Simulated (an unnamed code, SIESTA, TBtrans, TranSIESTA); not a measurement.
**Green-function transport: two Ir(100) faces with their outer planes 3.9 Å apart**

Which level of theory is enough for the transmission of two Ir(100) faces with their outer planes 3.9 Å apart? The current runs along the third cell vector; the first and last atoms are layers of the leads.

Method: PBE, numerical atomic orbitals (DZP), PseudoDojo norm-conserving files converted to PSML; other levels are named step by step, in the first sound run; inputs show where later runs differ, in SIESTA 5.4.2, TranSIESTA 5.4.2, TBtrans 5.4.2 and the unnamed code.

Most raw output is cut from this account.

### 1. Starting point

The cell holds 12 atoms: 12 Ir. Cell: a = 2.737 Å, b = 2.737 Å, c = 25.185 Å, α = 90.0°, β = 90.0°, γ = 90.0°. Regions: left electrode layer, 4 atoms (4 Ir); scattering region, 4 atoms (4 Ir); right electrode layer, 4 atoms (4 Ir). The structure's axis is c.

As a file:

```xyz
12
Lattice="2.7365 0.0000 0.0000 0.0000 2.7365 0.0000 0.0000 0.0000 25.1850" Properties=species:S:1:pos:R:3 pbc="T T T"
Ir    0.0000    0.0000    0.9675
Ir    1.3683    1.3683    2.9025
Ir    0.0000    0.0000    4.8375
Ir    1.3683    1.3683    6.7725
Ir    0.0000    0.0000    8.7075
Ir    1.3683    1.3683   10.6425
Ir    0.0000    0.0000   14.5425
Ir    1.3683    1.3683   16.4775
Ir    0.0000    0.0000   18.4125
Ir    1.3683    1.3683   20.3475
Ir    0.0000    0.0000   22.2825
Ir    1.3683    1.3683   24.2175
```

### 2. One principal layer of the lead

The half-infinite leads enter through self-energies, which come from the Hamiltonian of one bulk principal layer. This run also gives the lead's Fermi level, to which the junction is matched.

File ELEC.fdf:

```
SystemLabel ELEC
NumberOfAtoms 4
NumberOfSpecies 1
%block ChemicalSpeciesLabel
  1 77 Ir
%endblock ChemicalSpeciesLabel
LatticeConstant 1.0 Ang
%block LatticeVectors
  2.736503 0.000000 0.000000
  0.000000 2.736503 0.000000
  0.000000 0.000000 7.740000
%endblock LatticeVectors
AtomicCoordinatesFormat Ang
%block AtomicCoordinatesAndAtomicSpecies
  0.000000 0.000000 0.967500 1
  1.368252 1.368252 2.902500 1
  0.000000 0.000000 4.837500 1
  1.368252 1.368252 6.772500 1
%endblock AtomicCoordinatesAndAtomicSpecies
XC.Functional GGA
XC.Authors PBE
PAO.BasisSize DZP
PAO.EnergyShift 0.01 Ry
PAO.SplitNorm 0.15
Mesh.Cutoff 300 Ry
ElectronicTemperature 300 K
Spin non-polarized
MaxSCFIterations 200
SCF.MustConverge true
SCF.DM.Tolerance 0.0001
SCF.H.Tolerance 0.001 eV
SCF.Mixer.Method Pulay
SCF.Mixer.Weight 0.05
SCF.Mixer.History 10
WriteMullikenPop 1
%block kgrid.MonkhorstPack
  10 0 0 0.0
  0 10 0 0.0
  0 0 12 0.0
%endblock kgrid.MonkhorstPack
Diag.ParallelOverK true
TS.HS.Save true
TS.DE.Save true
```

The run is started by

```
> OMP_NUM_THREADS=1 mpirun -n 4 siesta ELEC.fdf > dzp.lead.out
```

Hardware: 4 MPI ranks of Arm Neoverse V2, shared host.

This step gave:

```
free energy                                    : -12529.7870 eV
Fermi energy                                   : -1.325 eV
orbitals                                       : 76
largest coupling past the next principal layer : 0 eV
```

SIESTA lists orbital radii in bohr. The longest on the lead's atoms, 5.96 bohr, is 3.15 Å, so two such orbitals overlap up to 6.31 Å; the nearest atoms of layers two apart are 9.87 Å apart. The projectors of the pseudopotentials let the Hamiltonian reach a little farther than the overlap.

A principal layer may touch only the next one. The stored Hamiltonian has no element past the next layer.

### 3. The junction at zero bias, case PBE, DZP

This step: PBE, numerical atomic orbitals (DZP), PseudoDojo norm-conserving files converted to PSML; open system by non-equilibrium Green functions (TranSIESTA 5.4.2).

Now the junction itself. A periodic cycle gives a start, then the density is found from Green functions with open boundaries, summed on a complex contour that starts below the deepest valence shell.

File DEV.fdf:

```
SystemLabel DEV
NumberOfAtoms 12
NumberOfSpecies 1
%block ChemicalSpeciesLabel
  1 77 Ir
%endblock ChemicalSpeciesLabel
LatticeConstant 1.0 Ang
%block LatticeVectors
  2.736503 0.000000 0.000000
  0.000000 2.736503 0.000000
  0.000000 0.000000 25.185000
%endblock LatticeVectors
AtomicCoordinatesFormat Ang
%block AtomicCoordinatesAndAtomicSpecies
  0.000000 0.000000 0.967500 1
  1.368252 1.368252 2.902500 1
  0.000000 0.000000 4.837500 1
  1.368252 1.368252 6.772500 1
  0.000000 0.000000 8.707500 1
  1.368252 1.368252 10.642500 1
  0.000000 0.000000 14.542500 1
  1.368252 1.368252 16.477500 1
  0.000000 0.000000 18.412500 1
  1.368252 1.368252 20.347500 1
  0.000000 0.000000 22.282500 1
  1.368252 1.368252 24.217500 1
%endblock AtomicCoordinatesAndAtomicSpecies
XC.Functional GGA
XC.Authors PBE
PAO.BasisSize DZP
PAO.EnergyShift 0.01 Ry
PAO.SplitNorm 0.15
Mesh.Cutoff 300 Ry
ElectronicTemperature 300 K
Spin non-polarized
MaxSCFIterations 200
SCF.MustConverge true
SCF.DM.Tolerance 0.002
SCF.H.Tolerance 0.03 eV
TS.SCF.DM.Tolerance 0.0001
TS.SCF.H.Tolerance 2.205e-04 Ry
SCF.Mixer.Method Pulay
SCF.Mixer.Weight 0.05
SCF.Mixer.History 10
WriteMullikenPop 1
%block kgrid.MonkhorstPack
  10 0 0 0.0
  0 10 0 0.0
  0 0 2 0.0
%endblock kgrid.MonkhorstPack
%block TS.Elecs
  Left
  Right
%endblock TS.Elecs
%block TS.Elec.Left
  HS ELEC.TSHS
  DM-init bulk
  chemical-potential Left
  semi-inf-direction -A3
  electrode-position 1
  bulk true
  Eta 0.0001 eV
  Out-of-core true
  tbt.Out-of-core false
%endblock TS.Elec.Left
%block TS.Elec.Right
  HS ELEC.TSHS
  DM-init bulk
  chemical-potential Right
  semi-inf-direction +A3
  electrode-position end -1
  bulk true
  Eta 0.0001 eV
  Out-of-core true
  tbt.Out-of-core false
%endblock TS.Elec.Right
%block TS.ChemPots
  Left
  Right
%endblock TS.ChemPots
%block TS.ChemPot.Left
  mu V/2
  contour.eq
    begin
      C-Left
      T-Left
    end
%endblock TS.ChemPot.Left
%block TS.Contour.C-Left
  part circle
  from -120.0 eV + V/2 to -10 kT + V/2
  points 40
  method g-legendre
%endblock TS.Contour.C-Left
%block TS.Contour.T-Left
  part tail
  from prev to inf
  points 10
  method g-fermi
%endblock TS.Contour.T-Left
%block TS.ChemPot.Right
  mu -V/2
  contour.eq
    begin
      C-Right
      T-Right
    end
%endblock TS.ChemPot.Right
%block TS.Contour.C-Right
  part circle
  from -120.0 eV - V/2 to -10 kT - V/2
  points 40
  method g-legendre
%endblock TS.Contour.C-Right
%block TS.Contour.T-Right
  part tail
  from prev to inf
  points 10
  method g-fermi
%endblock TS.Contour.T-Right
TS.Elecs.Neglect.Principal true
TS.Contours.Eq.Pole 2.5 eV
%block TS.Contours.nEq
  neq
%endblock TS.Contours.nEq
%block TS.Contour.nEq.neq
  part line
  from -|V|/2 - 5 kT to |V|/2 + 5 kT
  delta 0.02 eV
  method mid-rule
%endblock TS.Contour.nEq.neq
Diag.ParallelOverK true
SaveElectrostaticPotential true
DM.UseSaveDM true
SolutionMethod transiesta
TS.Voltage 0 eV
TS.SCF.dQ.Converge false
TS.Contours.nEq.Eta 0.005 eV
```

The run is started by

```
> OMP_NUM_THREADS=1 mpirun -n 4 siesta DEV.fdf > dzp.scf0.out
```

Hardware: 4 MPI ranks.

This step gave:

| Item | Value |
| --- | --- |
| orbitals | 228 |
| excess charge of the open region | 8.53e-4 e |

The open region is not held to a fixed charge; it ends 8.5e-4 electron over neutrality, which is small.

### 4. Transmission at zero bias, case PBE, DZP

This step: PBE, numerical atomic orbitals (DZP), PseudoDojo norm-conserving files converted to PSML; open system by non-equilibrium Green functions (TBtrans 5.4.2).

With the Hamiltonian fixed, the transmission follows on an energy grid along the real axis; no further self-consistency is needed.

File TBT.fdf:

```
TS.Voltage 0 eV
%block TBT.k
  18 0 0 0.0
  0 18 0 0.0
  0 0 1 0.0
%endblock TBT.k
%block TBT.Contour.line
  from -1.02 eV to 1.02 eV
  delta 0.04 eV
  method mid-rule
%endblock TBT.Contour.line
TBT.T.Bulk true
TBT.DOS.Gf true
TBT.T.Eig 0
TBT.Elecs.Eta 0.0001 eV
%include DEV.fdf
```

The run is started by

```
> OMP_NUM_THREADS=1 mpirun -n 4 tbtrans TBT.fdf > dzp.tbt0.out
```

This step gave:

- transmission at the Fermi level: 0.4662
- open channels of the lead: 1.974
- conductance: 0.4803 G₀
- conductance per area: 4.97e14 S/m²

One spin. Transmission against energy, zero at the Fermi level:

```csv
energy (eV),transmission
-1.000,0.299
-0.920,0.336
-0.880,0.365
-0.800,0.396
-0.720,0.352
-0.640,0.375
-0.600,0.378
-0.520,0.369
-0.440,0.334
-0.360,0.407
-0.320,0.421
-0.240,0.448
-0.160,0.459
-0.120,0.485
-0.080,0.503
-0.040,0.491
0.000,0.466
0.040,0.494
0.120,0.458
0.160,0.463
0.240,0.440
0.320,0.458
0.360,0.429
0.440,0.414
0.520,0.388
0.600,0.351
0.640,0.343
0.720,0.329
0.800,0.326
0.880,0.313
0.920,0.302
1.000,0.293
```

At the mean Fermi level; k in fractions of b1, b2. Transmission by k, the first 40 of 164 rows:

```csv
k1,k2,weight,t
-0.4444,0,0.006173,9.30e-4
-0.3889,0,0.006173,0.00134
-0.3333,0,0.006173,0.9228
-0.2778,0,0.006173,0.693
-0.2222,0,0.006173,0.8217
-0.1667,0,0.006173,0.9511
-0.1111,0,0.006173,0.8756
-0.05556,0,0.006173,0.992
0,0,0.003086,0.9346
0.5,0,0.003086,7.94e-4
-0.4444,0.05556,0.006173,0.08285
-0.3889,0.05556,0.006173,0.9789
-0.3333,0.05556,0.006173,0.9597
-0.2778,0.05556,0.006173,0.7137
-0.2222,0.05556,0.006173,0.8274
-0.1667,0.05556,0.006173,0.9906
-0.1111,0.05556,0.006173,0.9823
-0.05556,0.05556,0.006173,0.3562
0,0.05556,0.006173,0.992
0.05556,0.05556,0.006173,0.3562
0.1111,0.05556,0.006173,0.9823
0.1667,0.05556,0.006173,0.9906
0.2222,0.05556,0.006173,0.8274
0.2778,0.05556,0.006173,0.7137
0.3333,0.05556,0.006173,0.9597
0.3889,0.05556,0.006173,0.9789
0.4444,0.05556,0.006173,0.08285
0.5,0.05556,0.006173,0.07005
-0.4444,0.1111,0.006173,0.532
-0.3889,0.1111,0.006173,0.5292
-0.3333,0.1111,0.006173,0.02217
-0.2778,0.1111,0.006173,0.7664
-0.2222,0.1111,0.006173,0.835
-0.1667,0.1111,0.006173,0.77
-0.1111,0.1111,0.006173,0.3528
-0.05556,0.1111,0.006173,0.9823
0,0.1111,0.006173,0.8756
0.05556,0.1111,0.006173,0.9823
0.1111,0.1111,0.006173,0.3528
0.1667,0.1111,0.006173,0.77
```

Mulliken DOS an atom, one spin over height of the atomic layer and energy from the Fermi level.

Ten even steps from '_' (0.4 states/eV) to '@' (6.9 states/eV), each cell a mean:
```
________
________
________
________
________
________
________
________
________
________
________
________
________
________
__....__
________
::@@@@::
__....__
________
________
________
________
```
Columns: height of the atomic layer (Å) from 8.71 to 16.5 (not evenly spaced); rows upwards: energy from the Fermi level (eV) from -1 to 1.

One spin. Open channels of the lead against energy, zero at the Fermi level:

```csv
energy (eV),open channels of the lead
-1.000,1.80
-0.920,1.74
-0.800,1.79
-0.720,1.90
-0.600,1.88
-0.520,1.97
-0.440,1.80
-0.320,1.79
-0.240,1.84
-0.160,1.76
-0.040,1.94
0.000,1.97
0.040,2.10
0.160,2.29
0.240,2.16
0.320,2.12
0.440,2.38
0.520,2.43
0.600,2.27
0.720,2.39
0.800,2.06
0.920,1.68
1.000,1.41
```

One spin; device region. The density of states, device by energy, zero at the Fermi level; read off at these points:

```csv
energy (eV),"density of states, device (states/eV)"
-1.000,2.21
-0.920,2.74
-0.880,2.57
-0.800,4.79
-0.720,2.48
-0.640,2.76
-0.600,4.81
-0.520,37.7
-0.440,2.44
-0.360,2.10
-0.320,4.37
-0.240,2.10
-0.160,2.18
-0.120,3.94
-0.040,2.17
0.000,2.70
0.040,2.40
0.120,2.58
0.160,2.65
0.240,2.46
0.320,3.05
0.360,2.88
0.440,2.82
0.520,3.04
0.600,3.49
0.640,3.26
0.720,3.56
0.800,4.53
0.880,2.88
0.920,2.76
1.000,1.86
```

The conductance is 0.480 G0. By hand: With G0 = 2e²/h = 77.48 µS, G = 0.480 × 77.48 µS = 37.2 µS, a resistance of 26.9 kΩ a cell. Per area that is a resistance of 0.00201 Ω µm², or 1.53 fΩ m² once the contact resistance of the lead's 2.003 channels (thermal mean) is taken off.

### 5. The same cell by plane waves

This step: PBE, plane waves with PAW; transmission by layers (unnamed code).

Plane waves have no basis tied to the atoms, so this run checks the orbital bases from outside. It uses PAW potentials and a periodic cell whose end atoms stand for the leads. Level: PBE, plane waves with PAW; transmission by layers.

File input.yaml:

```yaml
crystal:
  lattice:
    - [2.7365032432, 0.0, 0.0]
    - [0.0, 2.7365032432, 0.0]
    - [0.0, 0.0, 25.185]
  atoms:
    - { symbol: Ir, position: [0.0, 0.0, 0.0384157236] }
    - { symbol: Ir, position: [0.5, 0.5, 0.1152471709] }
    - { symbol: Ir, position: [0.0, 0.0, 0.1920786182] }
    - { symbol: Ir, position: [0.5, 0.5, 0.2689100655] }
    - { symbol: Ir, position: [0.0, 0.0, 0.3457415128] }
    - { symbol: Ir, position: [0.5, 0.5, 0.4225729601] }
    - { symbol: Ir, position: [0.0, 0.0, 0.5774270399] }
    - { symbol: Ir, position: [0.5, 0.5, 0.6542584872] }
    - { symbol: Ir, position: [0.0, 0.0, 0.7310899345] }
    - { symbol: Ir, position: [0.5, 0.5, 0.8079213818] }
    - { symbol: Ir, position: [0.0, 0.0, 0.8847528291] }
    - { symbol: Ir, position: [0.5, 0.5, 0.9615842764] }
kpoints:
  mp_grid: { grid: [10, 10, 1] }
hamiltonian:
  xc: pbe
scf:
  occupations: { method: fermi_dirac, width: 0.05 }
output:
  transmission: { leads: [[0, 2]], e_range: [-1.0, 1.0], de: 0.04, kmesh: [18, 18] }
  write_potential: true
  write_density: true
  volumetric_format: npy
```

The run is started by

```
> dft run input.yaml --threads 4 --pin off --max-ram 8192MiB --backend cpu --events-out ev --progress --plain --runs-dir out
```

It took 78 s on 4 threads; peak memory 0.93 GiB.

Numbers from this step:

- free energy: -143221.2220 eV
- transmission at the Fermi level: 0.5116

One spin. The transmission by energy, zero at the Fermi level:

```csv
energy (eV),transmission
-1.000,0.291
-0.960,0.299
-0.880,0.358
-0.840,0.372
-0.800,0.374
-0.720,0.342
-0.680,0.331
-0.640,0.371
-0.560,0.345
-0.520,0.347
-0.440,0.325
-0.400,0.381
-0.360,0.406
-0.280,0.438
-0.240,0.454
-0.200,0.445
-0.120,0.481
-0.080,0.496
-0.040,0.484
0.000,0.512
0.040,0.496
0.080,0.462
0.120,0.455
0.200,0.444
0.240,0.422
0.280,0.425
0.320,0.442
0.360,0.395
0.400,0.390
0.440,0.390
0.520,0.379
0.560,0.357
0.640,0.329
0.680,0.327
0.720,0.330
0.800,0.305
0.840,0.301
0.880,0.283
0.960,0.281
1.000,0.262
```

One spin. The open channels of the lead by energy, zero at the Fermi level:

energy (eV), open channels of the lead and a bar from the least value:
```
   -1.000       1.75 #########
   -0.960       1.69 #######
   -0.880       1.86 ############
   -0.840       1.79 ##########
   -0.800       1.74 ########
   -0.720       1.84 ###########
   -0.680       1.89 #############
   -0.640       1.86 ############
   -0.560       1.98 ################
   -0.520       1.91 ##############
   -0.440       1.75 #########
   -0.400       1.79 ##########
   -0.360       1.77 #########
   -0.280       1.79 ##########
   -0.240       1.79 ##########
   -0.200       1.77 #########
   -0.120       1.77 #########
   -0.080       1.89 #############
   -0.040       1.89 #############
    0.000       2.00 ################
    0.040       2.10 ###################
    0.080       2.15 #####################
    0.120       2.22 #######################
    0.200       2.19 ######################
    0.240       2.11 ####################
    0.280       2.12 ####################
    0.360       2.11 ####################
    0.400       2.31 ##########################
    0.440       2.38 ############################
    0.520       2.43 ##############################
    0.560       2.28 #########################
    0.640       2.42 ##############################
    0.680       2.43 ##############################
    0.720       2.43 ##############################
    0.800       2.19 ######################
    0.840       2.03 #################
    0.880       2.03 #################
    0.960       1.65 #####
    1.000       1.48
```

The transmission at the Fermi level is 0.512.

At the Fermi level the transmission is 0.512.

### 6. The junction at zero bias, case energy shift 0.02 Ry

This step: PBE, numerical atomic orbitals (DZP), PseudoDojo norm-conserving files converted to PSML; open system by non-equilibrium Green functions (TranSIESTA 5.4.2).

Changed here: energy shift 0.02 Ry. The energy shift sets how far the orbitals reach: a smaller one gives longer tails, which matter for tunnelling. The electrode was run again at this level first.

Changes to DEV.fdf since step 3:

```diff
@@ -30,3 +30,3 @@
 PAO.BasisSize DZP
-PAO.EnergyShift 0.01 Ry
+PAO.EnergyShift 0.02 Ry
 PAO.SplitNorm 0.15
```

The run is started by

```
> OMP_NUM_THREADS=1 mpirun -n 4 siesta DEV.fdf > short.scf0.out
```

The open region is not held to a fixed charge; it ends 0.0012 electron over neutrality, which is small.

### 7. Transmission at zero bias, case energy shift 0.02 Ry

This step: PBE, numerical atomic orbitals (DZP), PseudoDojo norm-conserving files converted to PSML; open system by non-equilibrium Green functions (TBtrans 5.4.2).

TBT.fdf is that of step 4.

The run is started by

```
> OMP_NUM_THREADS=1 mpirun -n 4 tbtrans TBT.fdf > short.tbt0.out
```

One spin. The transmission by energy, zero at the Fermi level:

energy (eV), transmission and a bar from the least value:
```
   -1.000      0.284 #####
   -0.960      0.283 #####
   -0.880      0.325 ###########
   -0.840      0.336 #############
   -0.800      0.347 ###############
   -0.720      0.322 ###########
   -0.680      0.305 ########
   -0.640      0.334 #############
   -0.600      0.352 ###############
   -0.560      0.322 ###########
   -0.520      0.324 ###########
   -0.440      0.304 ########
   -0.400      0.354 ################
   -0.360      0.377 ###################
   -0.280      0.404 #######################
   -0.240      0.401 #######################
   -0.200      0.424 ##########################
   -0.120      0.427 ###########################
   -0.080      0.447 ##############################
   -0.040      0.414 #########################
    0.000      0.415 #########################
    0.040      0.420 ##########################
    0.080      0.385 ####################
    0.120      0.371 ##################
    0.160      0.395 ######################
    0.200      0.373 ###################
    0.240      0.361 #################
    0.280      0.365 #################
    0.360      0.344 ##############
    0.400      0.339 #############
    0.440      0.339 #############
    0.520      0.328 ############
    0.560      0.310 #########
    0.640      0.287 #####
    0.680      0.289 ######
    0.720      0.277 ####
    0.800      0.276 ####
    0.840      0.260 #
    0.880      0.271 ###
    0.960      0.255 
    1.000      0.253
```

The conductance is 0.415 G0, 14 % under that of the case PBE, DZP. Per area that is a resistance of 0.00233 Ω µm², or 1.84 fΩ m² once the contact resistance of the lead's 1.989 channels (thermal mean) is taken off.

### 8. Self-consistent junction, 0 V, case two zetas on s and p semicore shells

This step: PBE, numerical atomic orbitals (DZP), PseudoDojo norm-conserving files converted to PSML; open system by non-equilibrium Green functions (TranSIESTA 5.4.2).

Changed here: two zetas on s and p semicore shells. A second zeta on the semicore shells lowers the energy and can shift d bands. The electrode was run again at this level first.

Changes to DEV.fdf since step 6:

```diff
@@ -30,3 +30,3 @@
 PAO.BasisSize DZP
-PAO.EnergyShift 0.02 Ry
+PAO.EnergyShift 0.01 Ry
 PAO.SplitNorm 0.15
@@ -45,2 +45,13 @@
 WriteMullikenPop 1
+%block PAO.Basis
+Ir 4
+  n=5 0 2
+    0.0 0.0
+  n=6 0 2 P 1
+    0.0 0.0
+  n=5 1 2
+    0.0 0.0
+  n=5 2 2
+    0.0 0.0
+%endblock PAO.Basis
 %block kgrid.MonkhorstPack
```

The run is started by

```
> OMP_NUM_THREADS=1 mpirun -n 4 siesta DEV.fdf > semicore.scf0.out
```

The open region is not held to a fixed charge; it ends 7.8e-4 electron over neutrality, which is small.

### 9. T(E) at 0 V, case two zetas on s and p semicore shells

This step: PBE, numerical atomic orbitals (DZP), PseudoDojo norm-conserving files converted to PSML; open system by non-equilibrium Green functions (TBtrans 5.4.2).

TBT.fdf is that of step 7.

The run is started by

```
> OMP_NUM_THREADS=1 mpirun -n 4 tbtrans TBT.fdf > semicore.tbt0.out
```

One spin. The transmission by energy, zero at the Fermi level:

```csv
energy (eV),transmission
-1.000,0.300
-0.920,0.334
-0.800,0.375
-0.720,0.342
-0.640,0.364
-0.600,0.362
-0.520,0.361
-0.440,0.335
-0.320,0.409
-0.240,0.448
-0.160,0.458
-0.080,0.495
-0.040,0.485
0.000,0.467
0.040,0.489
0.160,0.447
0.240,0.430
0.320,0.446
0.440,0.402
0.520,0.377
0.600,0.352
0.720,0.324
0.800,0.304
0.920,0.301
1.000,0.283
```

The conductance is 0.477 G0, 0.76 % under that of the case PBE, DZP. Per area that is a resistance of 0.00203 Ω µm², or 1.55 fΩ m² once the contact resistance of the lead's 2.005 channels (thermal mean) is taken off.

[end of part 1 of 2]

[Logs are printed without paths, hosts, clocks, repeated set-up lines and the standing remarks that a program may print on its own settings, such as how far it seeks lower states.]

[Hosts, paths, dates, database ids (printed as entryN), source tags and the programs' standing remarks are cut or masked in the printed files.]
